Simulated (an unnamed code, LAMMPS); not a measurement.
# Glassy 40SiO2-28Al2O3-16Li2O-16SrO (mol %) (85 atoms): a single point, part 2 of 2

Wanted: forces, charges and levels of glassy 40SiO2-28Al2O3-16Li2O-16SrO (mol %) (85 atoms).

unnamed code; Kohn-Sham DFT, PBEsol, PAW (set soft_2), plane waves.

The cell: 10 Si, 14 Al, 8 Li, 4 Sr and 49 O. The quench rate of 6 K/ps far exceeds what a furnace or splat quench reaches. The starting topology of bonds comes from the classical model. Only the Γ point is sampled, in a cell whose shortest periodic width is 10 Å.

So far: The starting structure; The classical run that made the cell; Plane-wave single point.

## Step 3: Plane-wave single point (continued)

Electrostatic potential energy in the ac plane at fractional y = 0.611, with atoms of Si and Al and Li and Sr and O within 0.2 Å of it. With pseudopotentials it is smooth inside the atoms' cores, unlike the true potential.

Ten even steps from '_' (-37 eV) to '@' (11 eV), each cell a mean:
```
@@%%%%%%@@%%%%%%%%@@@@@@%%####%%@@##..__::##@@@@@@@@@@@@
@@@@%%%%%%##**++**##@@@@@@@@@@@@@@@@##++##@@@@@@@@@@@@@@
@@%%**++##++**##****%%@@@@@@@@@@@@@@@@@@@@@@@@@@@@@@@@@@
@@%%++++##++**%%**++%%@@@@@@@@@@@@@@@@@@@@@@@@@@@@@@@@@@
@@@@%%%%%%********##%%@@@@@@@@@@@@@@@@@@@@@@@@%%@@@@@@@@
@@@@@@@@@@%%##**++##@@@@@@@@@@@@@@@@%%%%%%%%++::--##@@@@
@@@@@@@@@@@@%%==..--%%@@@@@@@@@@@@%%##**####::____++@@@@
@@@@@@@@@@@@@@++::--******##%%##******++****++::--##%%%%
%%@@@@@@@@@@@@%%##**********##++==****++++##%%%%##****##
##@@@@@@@@@@@@@@@@##**##%%****####%%##**##%%@@%%##++++**
**##@@@@@@@@@@@@@@##++****++##@@@@@@@@@@@@@@@@%%##**++**
****@@@@@@@@@@@@@@%%##****##%%@@@@@@@@@@@@@@@@@@%%######
%%%%@@@@@@@@@@@@@@++--++%%@@@@@@@@@@@@@@@@@@@@@@@@@@@@@@
%%%%%%@@@@@@@@@@%%--..==%%@@@@@@@@@@@@%%%%@@@@@@@@@@@@@@
##++++##@@@@@@@@%%++==**@@@@@@@@@@%%##++++**%%@@@@@@@@@@
++::::**%%@@@@##==::--**%%@@@@@@%%##::____..**%%@@@@@@%%
**====##@@@@%%++______::##@@@@@@%%++________==%%@@@@@@@@
@@%%%%@@@@@@%%++______::##%%@@@@%%**..______++%%@@%%##%%
%%@@@@@@@@@@%%##--..::++%%%%@@@@%%##++--::==##@@%%--..--
%%@@@@@@@@@@@@@@%%####%%%%@@@@@@@@%%%%####%%@@@@%%::__::
@@@@@@@@@@@@@@@@@@@@@@@@@@@@@@@@@@@@@@@@@@@@@@@@@@##++##
@@%%%%%%@@@@@@@@@@@@@@@@%%****##%%@@@@@@@@@@@@@@@@@@@@@@
%%**++##%%@@@@@@@@@@@@@@##--::++%%@@**++##@@@@@@@@@@@@@@
%%****##%%@@@@@@@@@@@@@@##==--++%%##..__..##@@@@@@@@@@@@
```
Columns run along a (10.0 Å; values clipped at the 3rd and 97th percentile), rows up along c (10.0 Å). Atoms in or near the plane, at fractional coordinates: Si at (0.34, 0.28), Al at (0.42, 0.59), Al at (0.26, 0.86), Li at (0.50, 0.04), Li at (0.06, 0.34), Sr at (0.71, 0.29), O at (0.69, 0.99), O at (0.84, 0.72).

Mean Löwdin charges: Al +1.26, Li +0.80, O -0.88, Si +1.68, Sr +1.83 e (they miss 1.1 % of the electrons, so they add up to more than the cell's charge).

## Step 4: Structure statistics

Bonds and neighbours are counted at the geometry of the runs.

Density 3.11 g/cm³, 11.61 Å³ an atom.

g(r), total and by pair (bins of 0.2 Å):

```csv
r (Å),total,O-O,O-Al,O-Si,O-Li,O-Sr,Al-Al
1.50,0.80,0.00,0.00,5.85,0.00,0.00,0.00
1.70,2.60,0.00,9.00,6.60,0.00,0.00,0.00
1.90,0.68,0.00,1.64,0.00,3.44,0.00,0.00
2.10,0.38,0.00,0.13,0.00,3.27,0.00,0.00
2.30,0.14,0.00,0.11,0.00,0.95,0.00,0.00
2.50,0.71,1.42,0.18,0.00,0.16,2.25,0.00
2.70,1.55,3.37,0.08,0.00,0.56,3.03,2.21
2.90,1.15,1.95,0.20,0.18,0.59,1.20,2.48
3.10,1.15,1.20,0.53,0.33,1.44,1.07,2.05
3.30,0.90,0.87,0.53,0.51,0.82,0.74,2.97
3.50,0.93,0.66,1.48,1.11,0.65,0.17,0.00
3.70,1.06,0.72,1.38,1.58,1.08,0.74,0.57
3.90,1.00,0.52,1.39,1.58,1.27,1.45,0.00
4.10,1.23,0.76,1.69,2.16,1.44,0.96,0.69
4.30,1.11,0.53,1.96,1.86,0.91,1.08,1.51
4.50,0.91,0.82,0.85,0.80,1.23,1.39,0.40
4.70,0.93,1.11,0.77,0.65,1.09,0.90,0.72
4.90,0.97,1.45,0.54,0.64,0.71,1.07,1.33
```

Bonds by pair of elements; cutoffs follow the first minimum of g(r), held within bounds set by covalent radii, and pairs that aren't listed don't count as bonded:

```csv
pair A-B,cutoff (Å),bonds,mean length (Å),spread (Å),shortest (Å),B about A,A about B
O-Al,2.23,58,1.76,0.082,1.65,1.18,4.14
O-Si,2.08,40,1.61,0.034,1.53,0.816,4
O-Li,2.48,32,2.06,0.125,1.90,0.653,4
O-Sr,3.05,26,2.72,0.18,2.44,0.531,6.5
```

The cutoff for O-Sr falls short of the minimum of g(r), so counts run low and odd coordinations can be artefacts.

How many atoms have how many bonded neighbours:

```csv
element,mean,2,3,4,5,6,8
Al,4.14,0,0,12,2,0,0
Li,4,0,1,6,1,0,0
O,3.18,8,25,15,1,0,0
Si,4,0,0,10,0,0,0
Sr,6.5,0,0,0,0,3,1
```

Bond angles, per cent of each kind in bins of 5°:

```csv
angle (°),O-Al-O,O-Sr-O,O-Si-O,O-Li-O,Al-O-Li
50–55,0.0,2.7,0.0,0.0,0.0
55–60,0.0,6.9,0.0,0.0,0.0
60–65,0.0,2.7,0.0,0.0,0.0
65–70,0.0,5.5,0.0,2.0,0.0
70–75,0.0,11.0,0.0,2.0,0.0
75–80,1.1,5.5,0.0,0.0,2.9
80–85,2.2,5.5,0.0,12.2,17.6
85–90,5.4,4.1,0.0,4.1,8.8
90–95,5.4,1.4,0.0,8.2,11.8
95–100,8.7,6.9,3.3,12.2,8.8
100–105,17.4,8.2,16.7,8.2,5.9
105–110,17.4,6.9,31.7,14.3,8.8
110–115,21.7,2.7,40.0,8.2,11.8
115–120,9.8,2.7,6.7,2.0,0.0
120–125,1.1,0.0,1.7,2.0,5.9
125–130,5.4,5.5,0.0,2.0,5.9
130–135,0.0,2.7,0.0,8.2,5.9
135–140,0.0,4.1,0.0,0.0,0.0
140–145,0.0,5.5,0.0,2.0,2.9
145–150,0.0,1.4,0.0,8.2,0.0
150–155,1.1,1.4,0.0,2.0,0.0
155–160,1.1,2.7,0.0,0.0,0.0
160–165,0.0,0.0,0.0,0.0,0.0
165–170,2.2,2.7,0.0,2.0,2.9
170–175,0.0,1.4,0.0,0.0,0.0
```

Bond angles (no mean is given where the spread exceeds 20°):

```csv
angle,count,mean (°),spread (°)
O-Al-O,92,109,15.2
O-Sr-O,73,-,-
O-Si-O,60,109,4.7
O-Li-O,49,-,-
Al-O-Li,34,-,-
```

Oxygen atoms by the number of network formers (Si, P, Ge, B, Al, As, Ga) bound to them:

```csv
network formers bound to O,O atoms,per cent
0,0,0
1,7,14.3
2,35,71.4
3,7,14.3
```

Network units: each former by its oxygen neighbours and how many of them bridge to another former:

```csv
former,O neighbours,bridging O,atoms
Si,4,3,4
Si,4,4,6
Al,4,2,1
Al,4,3,1
Al,4,4,10
Al,5,5,2
```

Bond length by coordination (bonds to H left out):

```csv
element,coordination,atoms,mean bond length (Å)
Al,4,12,1.74
Al,5,2,1.88
Li,3,1,1.95
Li,4,6,2.06
Li,5,1,2.10
O,2,8,1.64
O,3,25,1.88
O,4,15,2.08
O,5,1,2.20
Sr,6,3,2.72
Sr,8,1,2.73
```

Rings of the network by King's shortest-path rule, up to 12 atoms, one path for each pair of neighbours; H, halogens, alkali and alkaline-earth atoms are left out, and the last column divides by all other atoms, bonded or not:

```csv
ring size (atoms),rings,per network atom
4,3,0.041
6,3,0.041
8,8,0.11
10,14,0.192
12,20,0.274
```

For some of the pairs, g(r) has its first main peak near 2.7 Å (O-O), 1.7 Å (O-Al), 1.6 Å (O-Si), 2.0 Å (O-Li) and 2.7 Å (O-Sr). The O-Al-O angle averages 109° with a spread of 15°. 71 % of the oxygens bridge two formers (Si and Al) and 14 % are non-bridging; 14 % join three. The commonest Al unit has 4 oxygens, 4 of them shared with other formers (10 of 14 atoms). Rings of 12 atoms are the most common (42 % of those counted); sizes run from 4 to 12, where the search stops.

A closer look about Sr33, one of the 4 Sr atoms: 18 atoms, nearest first, numbered in the order of the input, with positions taken from that point.

```csv
atom,x,y,z,distance (Å),bonds,Löwdin charge (e),Fx,Fy,Fz (eV/Å)
Sr33,0.00,0.00,0.00,0.00,6,1.85,-0.33,-0.74,0.11
O45,0.28,-2.44,0.06,2.45,3,-1.07,0.15,1.45,-2.29
O79,0.28,2.09,-1.45,2.56,4,-0.98,0.65,-0.83,0.31
O67,-0.52,-0.67,-2.55,2.69,4,-0.89,0.58,-0.81,1.40
O51,2.57,-0.66,-0.63,2.72,4,-0.99,-1.35,1.14,-1.63
Li29,1.92,0.97,-1.68,2.73,4,0.74,-0.02,0.60,-0.28
O80,-0.01,0.80,2.71,2.83,3,-0.84,0.29,-0.40,-0.37
O43,0.12,2.81,1.12,3.03,4,-0.86,-0.61,-0.36,0.24
O41,-2.92,-0.53,-1.20,3.20,2,-0.83,0.15,0.99,-0.69
O54,-3.09,0.71,1.04,3.33,2,-0.78,0.52,-0.14,0.27
O76,-2.62,-1.92,0.89,3.37,2,-0.82,0.80,0.10,0.51
O71,-0.34,-1.97,2.75,3.40,3,-0.86,-0.13,0.44,0.38
Si6,0.62,2.26,2.54,3.45,4,1.68,0.29,-0.01,-1.21
Al15,-1.00,-0.48,3.30,3.48,4,1.30,0.27,-0.11,0.56
Si7,-3.42,-0.68,0.31,3.50,4,1.71,-0.50,-0.76,0.23
Al18,0.00,-3.16,1.53,3.51,4,1.23,0.56,-0.35,-0.28
Al22,-2.18,-1.16,-2.59,3.58,4,1.30,-0.43,-0.15,0.17
Al17,0.18,3.55,-0.42,3.58,4,1.25,0.24,-0.38,-0.03
```

The column of bonds counts only the pairs O-Al within 2.23 Å, O-Si within 2.08 Å, O-Li within 2.48 Å, O-Sr within 3.05 Å; other neighbours, such as metal atoms beside each other in a compound, aren't counted, and periodic images can show an atom twice.

## Step 5: What came out

- free energy per atom: -667.5508 eV/atom
- pressure: 5.99 GPa
- r.m.s. force component: 0.8004 eV/Å
- gap (highest filled to lowest empty level): 3.193 eV
- wall time of the 1 DFT run: 33 s

In words: Filled and empty levels are parted by 3.19 eV (at Γ alone); a semilocal functional tends to put such gaps too low. In a disordered cell it changes from sample to sample, and tail or defect levels can set it. 71 % of the oxygens bridge two formers (Si and Al) and 14 % are non-bridging; 14 % join three.

Caveats: The geometry was minimised with a classical potential after classical dynamics and isn't relaxed at this level: its force components are 0.80 eV/Å r.m.s. The stress is far from hydrostatic: its diagonal is 7.2, 3.5, 7.3 GPa, compression counted positive. The pressure of 6.0 GPa belongs to a cell and atoms that aren't relaxed at this level.

Wall times in the study that this comes from, which may hold more runs than are used here (Sr4Li8Al14Si10O49, 85 atoms):

| program | run | level | k-mesh | cutoff | hardware | wall time |
| --- | --- | --- | --- | --- | --- | --- |
| unnamed code | SCF and DOS | PBEsol | 1×1×1 | 420 eV | 8 threads of Arm Neoverse N1, overloaded host | 33 s |

[Logs are printed without paths, hosts, clocks, repeated set-up lines and the standing remarks that a program may print on its own settings, such as how far it seeks lower states.]

[Hosts, paths, dates, database ids (printed as entryN), source tags and the programs' standing remarks are cut or masked in the printed files.]
